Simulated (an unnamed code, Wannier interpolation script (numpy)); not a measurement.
# Spin Hall response of 1T PdTe2 monolayer, part 2 of 2

Aim: the intrinsic spin Hall conductivity of 1T PdTe2 monolayer and its change with filling.

unnamed code; PBE, plane waves, spinors with spin–orbit coupling; Wannier interpolation.

So far. Step 4 (Self-consistent run): The run, held to time reversal, converged; its Fermi energy lies at 1.27 eV on this program's zero. Step 5 (Topological invariants): The Z₂ index is 0: no edge states are protected by time reversal. But these bands overlap the next ones in energy by 0.05 eV, so the system conducts: the index belongs to the lowest 50 bands, and no quantised response follows.

## 6. Overlaps and projections

Level of this step: PBE plane-wave DFT on spinors with spin-orbit coupling, PAW potentials; Wannier functions; PAW set soft_1 (unnamed code).

The dense sums are done on a tight-binding model made from this coarse mesh. The frozen window covers the Fermi energy, where the model has to be best; the outer window reaches high to give the trial orbitals states to project on.

Trial orbitals: Pd 5s, Pd 4d, Te 5s and Te 5p (28 spinor functions). The windows are counted from the Fermi energy of the run before: outer to 10.0 eV above it, frozen to 2.9 eV.

Contents of input.yaml:

```yaml
crystal:
  lattice:
    - [4.0300736801, 0.0, 0.0]
    - [-2.01503684, 3.4901461861, 0.0]
    - [0.0, 0.0, 16.2]
  atoms:
    - { symbol: Pd, position: [0.0, 0.0, 0.5] }
    - { symbol: Te, position: [0.3333333333, 0.6666666667, 0.5850361312] }
    - { symbol: Te, position: [0.6666666667, 0.3333333333, 0.4149638688] }
kpoints:
  mp_grid: { grid: [6, 6, 1] }
scf:
  occupations: { method: fermi_dirac, width: 0.05 }
  n_extra_bands: 8
  max_iter: 120
  lower_state_search: "off"
hamiltonian:
  xc: pbe
  pseudopotentials: { kind: paw_fr, paw: { folder: soft_1 } }
magnetization:
  noncollinear: true
  spin_orbit: true
checkpoint:
  read: ck
output:
  wannier:
    kmesh: [4, 4, 1]
    projections:
      - { species: Pd, l: s, shell: 5 }
      - { species: Pd, l: d, shell: 4 }
      - { species: Te, l: s, shell: 5 }
      - { species: Te, l: p, shell: 5 }
    seedname: w
    disentanglement:
      window: [-11.76, 11.27]
      frozen_window: [-11.76, 4.21]
      conv_tol: 1.0e-07
      mix: 0.5
    minimise: true
    stability_check: false
    conv_tol: 1.0e-05
    max_iter: 1500
    write_tb: true
```

Command:

```console
> dft run input.yaml --threads 4 --pin off --max-ram 10240MiB --backend cpu --events-out ev --progress --plain --runs-dir out
```

Numbers of over 12 decimals in the logs are rounded to 6 here.

What it wrote:

```text
Pd: the file doesn't list 5s, so it is added from the neutral free atom; the dataset's partial waves leave at most 4.1e-3 of an orbital's norm unspanned inside its sphere
[...]
Crystal: 3 atoms, lattice volume = 227.862 Å³
Basis set: ecut = 420 eV, 4471 PW (Γ)
Bands: 58, of which v1, the nominal top of the filled ones, is band 50 counted from 1 (49 counted from 0)
Symmetry: 12 space group operations + 12 with time reversal
[...]
k-points: 7 of 36
Projection manifold: j_resolved (fully-relativistic pseudo-atomic orbitals)
[...]
SCF iter   3: F=-20941.227215 eV  HF=-20941.227215 eV  |F-HF|=1.93e-9  |Δ(HF+E_count)|=   1.40e-8  Δρ=1.14e-6  dr2=4.23e-9  dr2_m=0.00e0 (ungated)  ethr=1.54e-10  |M|=0.00e0 ∫|m|=0.00e0 μB  |m|>n=0.0e0 m-floor=0.0e0 τ_xc=0.0e0  ⟨swp⟩=1.0  Hψ=584  notcnv=0
SCF 1 converged in 3 iterations: F = -20941.227215 eV  dr2 = 4.23e-9
[...]
WARN: eigensolver did not converge (k=0): 4 band(s) unlocked after 20 sweeps at ethr=2.98e-12 eV (storage-precision floor; scheduled 1.00e-12 eV) (lowest unlocked band 54, counted from 0; max residual 2.33e-3 eV among the unlocked bands, 2.33e-3 eV over every band; other slots of this pass that fall short are told together in one closing line; warning suppressed until the next SCF loop or pass starts)
WARN: eigensolver did not converge in 7 slots of this pass, the one above among them; of largest residual over every band (k=1): 4 band(s) unlocked (lowest unlocked band 54, counted from 0; max residual 3.55e-2 eV among the unlocked bands, 3.55e-2 eV over every band); of lowest unlocked band (k=0): band 54
the Wannier pass solved 7 of the 16 points of its mesh, and has the states at the others by symmetry: states obtained by the crystal's operations at points that were solved too leave a residual of 2.99e-13 eV (read by the count's bands and the next), within 1.11e-5 eV
[...]
SCF converged after 3 iterations
Magnetization: |M| = 0.0000 μB,  M = (+0.0000, +0.0000, +0.0000) μB
Absolute magnetization: 0.0000 μB (∫|m|)
  site 0: m = (+0.0000, +0.0000, +0.0000) μB, |m| = 0.0000 μB  (R = 1.12 Å)
  site 1: m = (+0.0000, +0.0000, +0.0000) μB, |m| = 0.0000 μB  (R = 1.12 Å)
  site 2: m = (+0.0000, +0.0000, +0.0000) μB, |m| = 0.0000 μB  (R = 1.12 Å)
Free energy (F): -20941.227215 eV
[...]
Internal energy: -20941.218575 eV  (E = F + TS)
E sigma→0 (E₀):  -20941.222895 eV
Entropy (-TS):   -0.008640 eV (-2.880 meV/atom)
Fermi energy:    1.268325 eV
[...]
--- Band table (eV; the first three rows and the last of 7) ---
  k-point 0: bands = [... 46 lower, 0.8399, 0.8399, 1.2649, 1.2649, 2.3567, 2.3567, 2.7963, 2.7963, ... 4 higher]
  k-point 1: bands = [... 46 lower, 0.3971, 0.3971, 0.8096, 0.8096, 1.4384, 1.4384, 2.4412, 2.4412, ... 4 higher]
  k-point 2: bands = [... 46 lower, -0.6076, -0.6076, -0.0151, -0.0151, 1.5707, 1.5707, 2.4238, 2.4238, ... 4 higher]
  k-point 6: bands = [... 46 lower, -1.0837, -1.0837, -0.9993, -0.9993, 1.4584, 1.4584, 1.6034, 1.6034, ... 4 higher]
Wannier search: line search 1 of at most 1500: gauge-dependent spread (as the search counts it) 12.7493032 Å², largest recent change 1.9e0 Å² against conv_tol 1.0e-5 Å², 0 stops escaped
[...]
WARN: <dir> 394 periodic images of 394 elements of H(R) lie 4.88e-4 to 1.95e-3 Å beyond their element's nearest image, near the 9.77e-4 Å window within which an element is shared among its images; whether they share it moves the interpolated H(k) by 1.8e-1 eV (Frobenius norm, root mean square over the Brillouin zone); at the model's own mesh points H(k) does not change
```

The job ended after 19 s (4 threads of Intel Xeon Platinum 8559C (Emerald Rapids), shared host; peak memory 1.3 GiB).

Numbers from this step:

```yaml
gauge_invariant_spread: 37.66 Å²
total_spread: 44.87 Å²
line_searches_of_the_spread: 292
subspace_iterations: 49
```

The run warns that some states missed the solver's threshold; the test on the path below shows whether that reached the model.

## 7. Berry-phase sums

Now the model is summed over the zone. Several meshes show the convergence; the finer ones use the symmetry of the state to skip equivalent points.

A script picks the subspace from the projections, lowers the spread by a short descent, and takes spin and orbital operators from the orthonormalised projections. Pairs of states closer than 0.02 eV are damped in the spin and orbital sums (the key broadening serves the optics alone). Meshes are rounded to multiples of the Wannier mesh, and the results are averaged over the point group, which imposes its zeros and equalities. The tops of the windows are set anew from the energies on the Wannier mesh. The cell holds 16.2 Å along the normal, vacuum included. Logs give S/cm of that cell; tables and results give the sheet's conductance, and components with a current or field along the normal have no meaning.

Contents of berry.in:

```
seed = w
model = projections
fermi_energy = 1.26830
temperature = 300
threads = 4
electrons = 22
meshes = 48 48 1  100 100 1  152 152 1
reduce_mesh = true
outer_window = -11.76 10.64
frozen_window = -11.76 4.27
subspace_iterations = 15
spread_steps = 150
start = atomic
broadening = 0.1
bands_file = bands.tsv
path = 0 0 0  0.5 0 -0  0.33333333 0.33333333 -0  0 0 0
check_window = 1.5
```

Command:

```console
> python berry.py berry.in
```

What it wrote:

```text
Wannier interpolation of Berry-phase quantities

 bands 80, functions 28, k-points 16 (4 4 1), neighbours 8
 states in the outer window: 48 to 50; frozen: 26 to 26
 subspace: Omega_I = 38.4264 A^2 after 15 iterations; least singular value of the projections 3.24e-01; spread descent 86 steps; share on the trial orbitals 0.9813
 total spread 46.7249 A^2
   n      centre (A)                     spread (A^2)
   1    0.0000    0.0000    8.1000     3.9742
   2    0.0000    0.0000    8.1000     3.9742
   3    0.0000    0.0000    8.1000     0.8593
   4    0.0000    0.0000    8.1000     0.8593
   5    0.0000    0.0000    8.1000     0.8638
   6    0.0000    0.0000    8.1000     0.8638
[...]
sums are averaged over 24 operations of the point group (12 with time reversal)
 Fermi level of the model for 22 electrons at 300 K: 1.2058 eV (-63 meV from the typed one)

 bands on the path within 1.5 eV of the Fermi level: miss against the run's own, r.m.s. 51.2 meV, largest 149 meV (558 levels)
 model ready after 1 s

 anomalous Hall conductivity at the Fermi level (S/cm)
   mesh            T = 0: yz          zx          xy    |  T: yz          zx          xy       seconds   points summed
   48   48    1          0.0         0.0         0.0  |         0.0         0.0         0.0       0.7      2304
  100  100    1          0.0         0.0         0.0  |         0.0         0.0         0.0       0.4      1040
  152  152    1          0.0         0.0         0.0  |         0.0         0.0         0.0       0.7      2240
 mesh 48 48 1: spin Hall z:xy x:yz y:zx     -21.6       4.4      10.0; orbital    -524.9    -102.5    -227.4; Nernst   0.000   0.000   0.000
 mesh 100 100 1: spin Hall z:xy x:yz y:zx     -16.3       4.4      10.3; orbital    -506.7    -102.3    -223.1; Nernst   0.000   0.000   0.000
 mesh 152 152 1: spin Hall z:xy x:yz y:zx     -16.2       4.4      10.3; orbital    -506.5    -102.2    -223.1; Nernst   0.000   0.000   0.000
 largest part removed by the averaging on the shifted mesh 48 48 1 (noise of model and mesh): ahc 0, shc 4, ohc 148

 at the Fermi level, T = 300 K: states below 22.000, density of states 0.791 /eV a cell
[...]
plasma energies xx yy zz (eV):    0.763    0.763    0.000
[...]
spin Hall conductivity ((hbar/e) S/cm); rows current, columns field
   x       -11.9        0.0        0.0
             0.0       11.9        4.4
             0.0      -10.3        0.0
   y         0.0       11.9       -4.4
            11.9        0.0        0.0
            10.3        0.0        0.0
   z         0.0      -16.2        0.0
            16.2        0.0        0.0
             0.0        0.0        0.0
 orbital (atom-centred) Hall conductivity ((hbar/e) S/cm); rows current, columns field
   x       -17.7        0.0        0.0
             0.0       17.7     -102.2
             0.0      223.1        0.0
   y         0.0       17.7      102.2
            17.7        0.0        0.0
          -223.1        0.0        0.0
   z         0.0     -506.5        0.0
           506.5        0.0        0.0
             0.0        0.0        0.0
[...]
done after 3 s
```

Run time: 3.6 s. Hardware: 4 threads; peak memory 0.12 GiB.

The model misses the run's bands near the Fermi energy by more than 50 meV r.m.s. or 400 meV, so its sums are not taken as properties.

Read from the output:

- least singular value of the projections: 0.3237
- miss along the path near the Fermi energy, r.m.s.: 0.05122 eV
- miss along the path near the Fermi energy, largest: 0.1494 eV

## 8. Outcome

| Quantity | Value |
| --- | --- |
| Hall conductivities | none obtained |

In words: No Hall value is taken from this chain: the model missed its limits, as told above.

[Logs and program files are shortened in this print: banners, set-up blocks, solver, clock and traceback lines can be left out without a mark of their own.]

[Logs are printed without paths, hosts, clocks, repeated set-up lines and the standing remarks that a program may print on its own settings, such as how far it seeks lower states.]

[Hosts, paths, dates, database ids (printed as entryN), source tags and the programs' standing remarks are cut or masked in the printed files.]

[Where a cell is said to come from a database of computed structures, the database is the Materials Project.]

[Lattice constants of own cells that a recipe calls measured were typed without a cited source.]
